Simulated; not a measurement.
# The stack of Zr2COS MXene under 2H-MoSSe, shifted by a third of the diagonal between two gates

Aim: screening and gap of the neutral stack of Zr2COS MXene under 2H-MoSSe, shifted by a third of the diagonal between oppositely charged gates.

Calculated with an electronic-structure code; plane-wave DFT, PBE-D3(BJ), built-in PAW.

### 1. The structure

The cell holds 8 atoms: 2 S, 2 Zr, 1 C, 1 O, 1 Se and 1 Mo. Cell: a = 3.269 Å, b = 3.269 Å, c = 54.980 Å, α = 90.0°, β = 90.0°, γ = 120.0°. Regions: layer 1: Zr2COS MXene, 5 atoms (1 S, 2 Zr, 1 C and 1 O); layer 2: 2H-MoSSe, 3 atoms (1 Se, 1 Mo and 1 S). Vacuum lies along c.

### 2. Relaxing the slab

The starting cell is a guess, so the in-plane lattice and the atoms are relaxed first, with the slab cut off from its images along the normal.

input.yaml

```yaml
crystal:
  lattice:
    - [3.2695, 0.0, 0.0]
    - [-1.63475, 2.8314700577, 0.0]
    - [0.0, 0.0, 54.9796940427]
  atoms:
    - { symbol: S, position: [0.3333333333, 0.6666666667, 0.3910534675] }
    - { symbol: Zr, position: [0.6666666667, 0.3333333333, 0.4240183198] }
    - { symbol: C, position: [0.0, 0.0, 0.4476225213] }
    - { symbol: Zr, position: [0.3333333333, 0.6666666667, 0.4712267227] }
    - { symbol: O, position: [0.6666666667, 0.3333333333, 0.4926659403] }
    - { symbol: Se, position: [0.6666666667, 0.3333333333, 0.5472315405] }
    - { symbol: Mo, position: [0.3333333333, 0.6666666667, 0.5801241474] }
    - { symbol: S, position: [0.6666666667, 0.3333333333, 0.6089465325] }
  periodic: [true, true, false]
kpoints:
  mp_grid: { grid: [12, 12, 1] }
hamiltonian:
  xc: pbe
  dispersion: d3bj
scf:
  occupations: { method: fermi_dirac, width: 0.05 }
  convergence: { dr2_threshold: 1.0e-09 }
relax:
  f_tol: 0.004
  max_steps: 90
  cell: {}
output:
  write_potential: true
  write_density: true
  volumetric_format: npy
```

The run is started by

```bash
> dft run input.yaml --threads 4 --pin off --max-ram 6144MiB --backend cpu --events-out ev --progress --plain --runs-dir out
```

Numbers of over 12 decimals in the logs are rounded to 6 here.

The program printed:

```text
Warning: relax.cell: scf.convergence.dr2_threshold = 1e-9 eV is looser than the 1.65594802411e-10 eV advised for a relaxation that steers and ends on the stress (1e-10 eV for each atom of the cell: 8, times the square of relax.cell.stress_2d_tol = 0.05 N/m over 22.0 Å (the atoms' height at the walk's start and 5 Å past either face), 2.275e-2 GPa, over a crystal's default 0.05). What an SCF threshold leaves in a stress goes as its square root, and in the free energy as the threshold itself, and one threshold admits the most on a small cell: [figures from the program's tests cut] Set scf.convergence.dr2_threshold to 1.65594802411e-10 eV or tighter. [rest of the remark cut]
Engine: dft, aarch64-unknown-linux-gnu
Pseudopotentials: kind: paw
Pseudopotential: S, paw, valence charge 6, recommended cutoff 420 eV (normal), S.paw
Pseudopotential: Zr, paw, valence charge 12, recommended cutoff 420 eV (normal), Zr.paw
Pseudopotential: C, paw, valence charge 4, recommended cutoff 420 eV (normal), C.paw
Pseudopotential: O, paw, valence charge 6, recommended cutoff 420 eV (normal), O.paw
Pseudopotential: Se, paw, valence charge 16, recommended cutoff 420 eV (normal), Se.paw
Pseudopotential: Mo, paw, valence charge 14, recommended cutoff 420 eV (normal), Mo.paw
Functional definition: PBE
  parameter kappa = 0.804
  parameter beta = 0.066725
  exchange = pbe_x(kappa = kappa, mu = beta*pi^2/3)
  correlation = pbe_c(beta = beta)
Crystal: 8 atoms, lattice volume = 508.974 Å³
Basis set: ecut = 420 eV, 10143 PW (Γ), exchange–correlation on 48×48×750 points (8 copies of the dense FFT grid, shifted against one another)
Bands: 46, of which v1, the nominal top of the filled ones, is band 38 counted from 1 (37 counted from 0)
Symmetry: 6 space group operations
Space group: P3m1 (ITA 156), of the structure as read, at distance tolerance 8.0e-5 Å
k-points: 19 of 144 (time reversal used)
Non-local potential: S, projectors of the file, l = 0: 2, l = 1: 2, l = 2: 2
Non-local potential: Zr, projectors of the file, l = 0: 3, l = 1: 2, l = 2: 2, l = 3: 2
Non-local potential: C, projectors of the file, l = 0: 2, l = 1: 2, l = 2: 1
Non-local potential: O, projectors of the file, l = 0: 2, l = 1: 2, l = 2: 1
Non-local potential: Se, projectors of the file, l = 0: 2, l = 1: 2, l = 2: 3, l = 3: 1
Non-local potential: Mo, projectors of the file, l = 0: 3, l = 1: 2, l = 2: 2, l = 3: 1
PAW form: soft (Blöchl's): semilocal exchange-correlation on the pseudo side does not see the compensation charge
PAW one-centre angular grid: S, 110 points (default); XC on 64 Gauss nodes
PAW one-centre angular grid: Zr, 590 points (default); XC on 64 Gauss nodes
PAW one-centre angular grid: C, 110 points (default); XC on 64 Gauss nodes
PAW one-centre angular grid: O, 110 points (default); XC on 64 Gauss nodes
PAW one-centre angular grid: Se, 590 points (default); XC on 64 Gauss nodes
PAW one-centre angular grid: Mo, 590 points (default); XC on 64 Gauss nodes
Initial density: superposition of atomic densities (neutral atoms: chi_scale 0, normalization atom), corrected by the library's trained network
Initial wavefunctions: pseudopotential atomic-orbital guess
Functional: x = pbe(κ = 0.804, μ = 0.219515), c = pbe(β = 0.066725)
SCF iter   1: F=—  HF=-21425.286884 eV  |F-HF|=—  |Δ(HF+E_count)|=         —  Δρ=2.69e-3  dr2=7.21e-1  ethr=1.77e-3  ⟨swp⟩=13.2  Hψ=5602  notcnv=0  defer=3
preconditioner: auto → LDOS  [metal: Δε(μ)=0.025 eV  Ē_g=7.668 eV  σ=0.050 eV  W_gap=0.12  n_scr=34 (ndim 8)  ℏωp=10.7 eV  f_vac=0.717  D(μ)=1.47/eV (n_scr^D=12)  β→1.0]
SCF iter   2: F=—  HF=-21437.671590 eV  |F-HF|=—  |Δ(HF+E_count)|=    1.24e1  Δρ=5.65e-2  dr2=1.54e3  ethr=9.49e-4  ⟨swp⟩=5.4  Hψ=2180  notcnv=0  defer=22  recentre
SCF iter   3: F=—  HF=-21425.279290 eV  |F-HF|=—  |Δ(HF+E_count)|=    1.24e1  Δρ=2.01e-3  dr2=6.25e-1  ethr=9.49e-4  ⟨swp⟩=3.9  Hψ=1938  notcnv=0  defer=3
SCF iter   4: F=—  HF=-21425.281153 eV  |F-HF|=—  |Δ(HF+E_count)|=   1.86e-3  Δρ=1.96e-3  dr2=8.31e-1  ethr=8.22e-4  ⟨swp⟩=2.1  Hψ=1165  notcnv=0  defer=6
SCF iter   5: F=—  HF=-21425.258955 eV  |F-HF|=—  |Δ(HF+E_count)|=   2.22e-2  Δρ=1.05e-3  dr2=4.92e-1  ethr=8.22e-4  ⟨swp⟩=2.0  Hψ=1142  notcnv=0  defer=4
SCF iter   6: F=—  HF=-21425.248829 eV  |F-HF|=—  |Δ(HF+E_count)|=   1.01e-2  Δρ=9.37e-4  dr2=4.27e-1  ethr=6.48e-4  ⟨swp⟩=1.1  Hψ=877  notcnv=0  defer=3
SCF iter   7: F=—  HF=-21425.235285 eV  |F-HF|=—  |Δ(HF+E_count)|=   1.35e-2  Δρ=1.12e-3  dr2=3.49e-1  ethr=5.62e-4  ⟨swp⟩=1.2  Hψ=901  notcnv=0  defer=3
SCF iter   8: F=—  HF=-21425.230262 eV  |F-HF|=—  |Δ(HF+E_count)|=   5.02e-3  Δρ=7.41e-4  dr2=2.31e-1  ethr=4.59e-4  ⟨swp⟩=1.2  Hψ=1018  notcnv=0  defer=15
SCF iter   9: F=—  HF=-21425.224057 eV  |F-HF|=—  |Δ(HF+E_count)|=   6.20e-3  Δρ=4.83e-4  dr2=3.06e-2  ethr=3.03e-4  ⟨swp⟩=1.4  Hψ=920  notcnv=0  defer=23
SCF iter  10: F=—  HF=-21425.222835 eV  |F-HF|=—  |Δ(HF+E_count)|=   1.22e-3  Δρ=4.26e-4  dr2=1.28e-2  ethr=4.02e-5  ⟨swp⟩=1.8  Hψ=973  notcnv=0  defer=25
SCF iter  11: F=—  HF=-21425.223043 eV  |F-HF|=—  |Δ(HF+E_count)|=   2.08e-4  Δρ=2.78e-4  dr2=2.43e-2  ethr=1.68e-5  ⟨swp⟩=1.8  Hψ=923  notcnv=0  defer=25
SCF iter  12: F=—  HF=-21425.222612 eV  |F-HF|=—  |Δ(HF+E_count)|=   4.31e-4  Δρ=6.69e-5  dr2=2.95e-4  ethr=1.68e-5  ⟨swp⟩=1.1  Hψ=924  notcnv=0  defer=25
SCF iter  13: F=—  HF=-21425.222671 eV  |F-HF|=—  |Δ(HF+E_count)|=   5.99e-5  Δρ=6.51e-5  dr2=6.14e-4  ethr=3.89e-7  ⟨swp⟩=2.9  Hψ=1566  notcnv=0  defer=27
SCF iter  14: F=—  HF=-21425.222665 eV  |F-HF|=—  |Δ(HF+E_count)|=   6.32e-6  Δρ=3.27e-5  dr2=1.85e-4  ethr=3.89e-7  ⟨swp⟩=1.3  Hψ=869  notcnv=0  defer=27
SCF iter  15: F=—  HF=-21425.222660 eV  |F-HF|=—  |Δ(HF+E_count)|=   5.38e-6  Δρ=2.19e-5  dr2=8.35e-5  ethr=2.44e-7  ⟨swp⟩=1.5  Hψ=930  notcnv=0  defer=27
SCF iter  16: F=—  HF=-21425.222563 eV  |F-HF|=—  |Δ(HF+E_count)|=   9.72e-5  Δρ=1.26e-5  dr2=9.01e-6  ethr=1.10e-7  ⟨swp⟩=1.5  Hψ=984  notcnv=0  defer=27
SCF iter  17: F=—  HF=-21425.222564 eV  |F-HF|=—  |Δ(HF+E_count)|=   1.33e-6  Δρ=4.21e-6  dr2=1.07e-6  ethr=1.19e-8  ⟨swp⟩=2.1  Hψ=1053  notcnv=0  defer=27
SCF iter  18: F=—  HF=-21425.222262 eV  |F-HF|=—  |Δ(HF+E_count)|=   3.02e-4  Δρ=1.49e-6  dr2=9.96e-8  ethr=1.40e-9  ⟨swp⟩=2.7  Hψ=1459  notcnv=0  defer=27
SCF iter  19: F=—  HF=-21425.222262 eV  |F-HF|=—  |Δ(HF+E_count)|=  3.09e-10  Δρ=6.90e-7  dr2=7.77e-9  ethr=1.31e-10  ⟨swp⟩=2.9  Hψ=1455  notcnv=0  defer=27
SCF iter  20: F=—  HF=-21425.222262 eV  |F-HF|=—  |Δ(HF+E_count)|=   4.24e-9  Δρ=3.20e-7  dr2=1.02e-9  ethr=1.02e-11  ⟨swp⟩=3.3  Hψ=1654  notcnv=0  defer=27
[...]
relax step   7: F+E_penalty+E_count = -21425.90514121 eV  Δ(F+E_penalty+E_count) = -1.068e-4 eV  max|allowed force component| = 1.145e-2 eV/Å  Δτ_max = 0.0018 Å  P = -0.031 N/m  Ω = 521.397 Å³  energy of the carried Pulay correction = -2.764e-3 eV  fix = [c, alpha, beta]  reactions: c -0.000 N/m  (8 SCF iters, accepted)
relax step   8: F+E_penalty+E_count = -21425.90516298 eV  Δ(F+E_penalty+E_count) = -2.177e-5 eV  max|allowed force component| = 6.117e-3 eV/Å  Δτ_max = 0.0008 Å  P = +0.007 N/m  Ω = 521.324 Å³  energy of the carried Pulay correction = -2.748e-3 eV  fix = [c, alpha, beta]  reactions: c +0.000 N/m  (8 SCF iters, accepted)
relax step   9: F+E_penalty+E_count = -21425.90516427 eV  Δ(F+E_penalty+E_count) = -1.290e-6 eV  max|allowed force component| = 5.790e-4 eV/Å  Δτ_max = 0.0004 Å  P = +0.002 N/m  Ω = 521.325 Å³  energy of the carried Pulay correction = -2.748e-3 eV  fix = [c, alpha, beta]  reactions: c +0.000 N/m  (7 SCF iters, accepted)
relax step  10: F+E_penalty+E_count = -21425.90846570 eV  Δ(F+E_penalty+E_count) = -3.301e-3 eV  max|allowed force component| = 1.351e-3 eV/Å  Δτ_max = 0.0000 Å  P = +0.068 N/m  Ω = 521.325 Å³  fix = [c, alpha, beta]  reactions: c +0.000 N/m  stress off target by 6.83e-2 N/m on what of the cell is left free  SCF on the basis re-selected at this cell (its energy is not comparable with the rows above)  (8 SCF iters)
relax step  11: F+E_penalty+E_count = -21425.90843172 eV  Δ(F+E_penalty+E_count) = +3.398e-5 eV  max|allowed force component| = 2.541e-3 eV/Å  Δτ_max = 0.0005 Å  P = -0.004 N/m  Ω = 521.506 Å³  energy of the carried Pulay correction = -4.078e-5 eV  fix = [c, alpha, beta]  reactions: c -0.000 N/m  (7 SCF iters, accepted)
iter 1 solved again at ethr=8.99e-8 eV; its pass at ethr=3.10e-3 eV (dr2=6.83e-5 eV) is discarded
SCF iter   1: F=—  HF=-21425.908817 eV  |F-HF|=—  |Δ(HF+E_count)|=         —  Δρ=1.08e-6  dr2=3.66e-9  ethr=8.99e-8  ⟨swp⟩=6.7  Hψ=9697  notcnv=0
eigensolver tolerance schedule: the retry pair's looser diagonalisation over-reported the residual by 18683.93 of it (diagonalisation noise at 1.18 of the residual, at the tolerance the schedule requests for it); recorded, not acted on — ethr = c·dr2/N_el stays at c = 1.0e-1
preconditioner: auto → LDOS  [metal: Δε(μ)=0.025 eV  Ē_g=7.969 eV  σ=0.050 eV  W_gap=0.13  n_scr=34 (ndim 8)  ℏωp=10.5 eV  f_vac=0.722  D(μ)=1.07/eV (n_scr^D=10)  β→1.0]
SCF iter   2: F=—  HF=-21425.908460 eV  |F-HF|=—  |Δ(HF+E_count)|=   3.56e-4  Δρ=1.28e-6  dr2=1.44e-8  ethr=4.81e-12  ⟨swp⟩=7.2  Hψ=4106  notcnv=0
SCF iter   3: F=—  HF=-21425.908460 eV  |F-HF|=—  |Δ(HF+E_count)|=   5.42e-9  Δρ=8.90e-7  dr2=1.59e-8  ethr=4.81e-12  ⟨swp⟩=3.6  Hψ=1534  notcnv=0
SCF iter   4: F=—  HF=-21425.908460 eV  |F-HF|=—  |Δ(HF+E_count)|=   1.42e-9  Δρ=5.18e-7  dr2=1.08e-9  ethr=4.81e-12  ⟨swp⟩=2.6  Hψ=1317  notcnv=0
SCF iter   5: F=—  HF=-21425.908460 eV  |F-HF|=—  |Δ(HF+E_count)|=  9.46e-10  Δρ=3.86e-7  dr2=1.17e-9  ethr=1.32e-12  ⟨swp⟩=16.5  Hψ=7293  notcnv=0
SCF iter   6: F=-21425.908460 eV  HF=-21425.908460 eV  |F-HF|=7.60e-10  |Δ(HF+E_count)|=  9.09e-11  Δρ=2.22e-7  dr2=3.48e-10  ethr=1.32e-12  ⟨swp⟩=8.9  Hψ=6000  notcnv=0
SCF 12 converged in 6 iterations: F = -21425.908460 eV  dr2 = 3.48e-10
relax step  12: F+E_penalty+E_count = -21425.90846035 eV  Δ(F+E_penalty+E_count) = -2.862e-5 eV  max|allowed force component| = 2.538e-3 eV/Å  Δτ_max = 0.0000 Å  P = -0.003 N/m  Ω = 521.506 Å³  fix = [c, alpha, beta]  reactions: c -0.000 N/m  stress off target by 3.31e-3 N/m on what of the cell is left free  SCF on the basis re-selected at this cell (its energy is not comparable with the rows above)  (6 SCF iters)
basis re-selected at this cell: Δ(F+E_penalty+E_count) = -2.862e-5 eV, ΔP = +0.000 N/m vs the last step (what re-selecting the basis moved, of the pressure what is left beyond the Pulay correction that the steps carried, after the strain that the cell walked since its last selection, with what the two solves' SCF thresholds leave and, on support functions, any second-order correction that the steps lacked; it is no m [...]
WARN: The input density's exchange-correlation potential varies sharply where the density is thin. Do not read a vacuum level from v_tot or v_xc, or from such a field of the output density. On a cell that repeats whose density bears no net charge and no dipole along the vacuum's axis use v_es (v_loc + v_h of the components); under efield.dipole_correction with no amplitude use v_es + v_field, which holds any external [...]
SCF converged after 6 iterations
Free energy (F): -21425.908460 eV
Harris-Foulkes:  -21425.908460 eV  (|F-HF|=7.60e-10)
Internal energy: -21425.900387 eV  (E = F + TS)
E sigma→0 (E₀):  -21425.904424 eV
Entropy (-TS):   -0.008073 eV (-1.009 meV/atom)
Fermi energy:    -5.935082 eV
--- Per-component energies (eV) ---
  E_band       = -2011.658461
  E_kinetic    = 1707.983261
  E_local      = -522366.237480  (includes V_loc(G=0)·N_el)
  E_nonlocal   = -166.639512
  E_hartree    = 259995.576341
  E_xc         = -931.219583
  E_vxc        = -1043.003396  (∫ρ·V_xc dr)
  E_paw        = -12476.172143  (= ΣΔE_a)
  E_vpaw       = -134.913446  (= ΣTr[D̂ρ^β])
  E_aug_tail   = 0.001946  (compensation charges beyond the density's cutoff)
  E_ewald      = 252813.348289
  E_disp       = -2.541507  (pairwise vdW)
  E_smearing   = -0.008073  (= −TS)
  E_closure    = -0.000000  (closes the sum)
  Σ components = -21425.908460   (vs F -21425.908460, Δ=0.00e0)
--- Forces (eV/Å), atoms counted from 1 ---
  atom   1  S      0.00000000    -0.00000000     0.00035194
  atom   2  Zr     0.00000000     0.00000000     0.00038834
  atom   3  C      0.00000000    -0.00000000     0.00109897
  atom   4  Zr    -0.00000000     0.00000000    -0.00118392
  atom   5  O      0.00000000     0.00000000    -0.00061860
  atom   6  Se     0.00000000     0.00000000    -0.00113585
  atom   7  Mo     0.00000000     0.00000000     0.00253810
  atom   8  S      0.00000000     0.00000000    -0.00143655
  max |Σ_I F_I| component: 2.43e-6 eV/Å
--- 2D stress c σ (N/m, compression-positive) ---
       -0.003314      -0.000000      -0.000000
       -0.000000      -0.003314       0.000000
       -0.000000       0.000000      -0.000000
  P = ½ c Tr σ = -0.0033 N/m
--- Band table (eV; the first three rows and the last of 19) ---
  k-point 0: bands = [... 34 lower, -7.0686, -6.0895, -5.5872, -5.5872, -4.4918, -4.4918, -4.4344, -3.6226, ... 4 higher]
  k-point 1: bands = [... 34 lower, -6.9267, -6.2281, -6.1492, -5.9177, -4.6804, -4.1488, -3.9922, -3.7989, ... 4 higher]
  k-point 2: bands = [... 34 lower, -7.3063, -6.6885, -6.4172, -6.3561, -5.0737, -4.1771, -3.8068, -3.7407, ... 4 higher]
  k-point 18: bands = [... 34 lower, -8.2512, -8.1308, -8.0475, -6.3535, -4.9712, -3.9230, -3.3728, -3.3721, ... 4 higher]
  the weakly bound empty levels are not read free of the cell's end (no_gap_told)
--- Relaxed structure (10 steps of the walk, 10 accepted, 2 SCFs on fresh bases) ---
  F+E_penalty+E_count = -21425.90846035 eV   max|allowed force component| = 2.538e-3 eV/Å   (the final SCF, on the basis selected at the relaxed cell)
  cell:  # Å, volume = 521.5060 Å³
    - [3.309506, 0, 0]
    - [-1.654753, 2.866116, 0]
    - [0, 0, 54.9796940427]
  atoms:
    - { symbol: S, position: [0.333333, 0.666667, 0.393180] }
    - { symbol: Zr, position: [0.666667, 0.333333, 0.422969] }
    - { symbol: C, position: [-2.5442610981529296e-17, -2.0816681711714632e-17, 0.447252] }
    - { symbol: Zr, position: [0.333333, 0.666667, 0.472828] }
    - { symbol: O, position: [0.666667, 0.333333, 0.489483] }
    - { symbol: Se, position: [0.666667, 0.333333, 0.549618] }
    - { symbol: Mo, position: [0.333333, 0.666667, 0.580106] }
    - { symbol: S, position: [0.666667, 0.333333, 0.607452] }
```

The job ended after 5.7 min (4 threads of Arm Neoverse N1, shared host; peak memory 1.3 GiB; 22 min of CPU time).

This run has no spin polarisation, although Mo can carry a moment.

The steps of the relaxation:

| step | energy less that of the first step (eV) | largest force component (eV/Å) | volume (Å³) |
| --- | --- | --- | --- |
| 1 | 0.0000 | 3.9934 | 508.97 |
| 2 | -0.4568 | 1.8999 | 516.28 |
| 3 | -0.6296 | 0.6315 | 531.51 |
| 4 | -0.6718 | 0.3722 | 518.13 |
| 5 | -0.6824 | 0.0354 | 521.59 |
| 6 | -0.6828 | 0.0153 | 521.72 |
| 7 | -0.6829 | 0.0115 | 521.40 |
| 8 | -0.6829 | 0.0061 | 521.32 |
| 9 | -0.6829 | 0.0006 | 521.32 |
| 10* | -0.6862 | 0.0014 | 521.32 |
| 11 | -0.6862 | 0.0025 | 521.51 |
| 12* | -0.6862 | 0.0025 | 521.51 |

Relaxation steps marked * repeat the geometry before them on a plane-wave basis chosen anew for their cell, so energy and pressure can jump there.

Forces are held to the 6 operations that the run works with; a distortion that breaks them can't arise in this run.

| cell as run | before | after | change |
| --- | --- | --- | --- |
| a (Å) | 3.269 | 3.310 | +1.2 % |
| b (Å) | 3.269 | 3.310 | +1.2 % |

The atoms that moved most (Å, along periodic axes as changes of fractional coordinates times the final cell, across vacuum about the mean position):

| atom | dx | dy | dz | length |
| --- | --- | --- | --- | --- |
| O5 | 0.000 | 0.000 | -0.175 | 0.175 |
| Se6 | 0.000 | 0.000 | 0.131 | 0.131 |
| S1 | 0.000 | 0.000 | 0.117 | 0.117 |
| Zr4 | 0.000 | 0.000 | 0.088 | 0.088 |
| S8 | 0.000 | 0.000 | -0.082 | 0.082 |
| Zr2 | 0.000 | 0.000 | -0.058 | 0.058 |
| C3 | 0.000 | 0.000 | -0.020 | 0.020 |

The relaxed structure:

```cif
data_structure
_symmetry_space_group_name_H-M 'P 1'
_symmetry_Int_Tables_number 1
_cell_length_a 3.3095
_cell_length_b 3.3095
_cell_length_c 54.9797
_cell_angle_alpha 90.000
_cell_angle_beta 90.000
_cell_angle_gamma 120.000
_cell_volume 521.51
loop_
_atom_site_label
_atom_site_type_symbol
_atom_site_fract_x
_atom_site_fract_y
_atom_site_fract_z
_atom_site_occupancy
S1 S 0.33333 0.66667 0.39318 1
Zr2 Zr 0.66667 0.33333 0.42297 1
C3 C 0.00000 0.00000 0.44725 1
Zr4 Zr 0.33333 0.66667 0.47283 1
O5 O 0.66667 0.33333 0.48948 1
Se6 Se 0.66667 0.33333 0.54962 1
Mo7 Mo 0.33333 0.66667 0.58011 1
S8 S 0.66667 0.33333 0.60745 1
```

This step gave:

```
energy at zero smearing : -21425.9044 eV
```

The lattice constant a goes from 3.269 to 3.310 Å.

[end of part 1 of 3]

[Logs are printed without paths, hosts, clocks, repeated set-up lines and the standing remarks that a program may print on its own settings, such as how far it seeks lower states.]

[Hosts, paths, dates, database ids (printed as entryN), source tags and the programs' standing remarks are cut or masked in the printed files.]

[Maps of the electrostatic potential energy from the program leave out the sawtooth potential of an applied field or a dipole correction, so their vacuum need not be flat; planar profiles and work functions include it.]
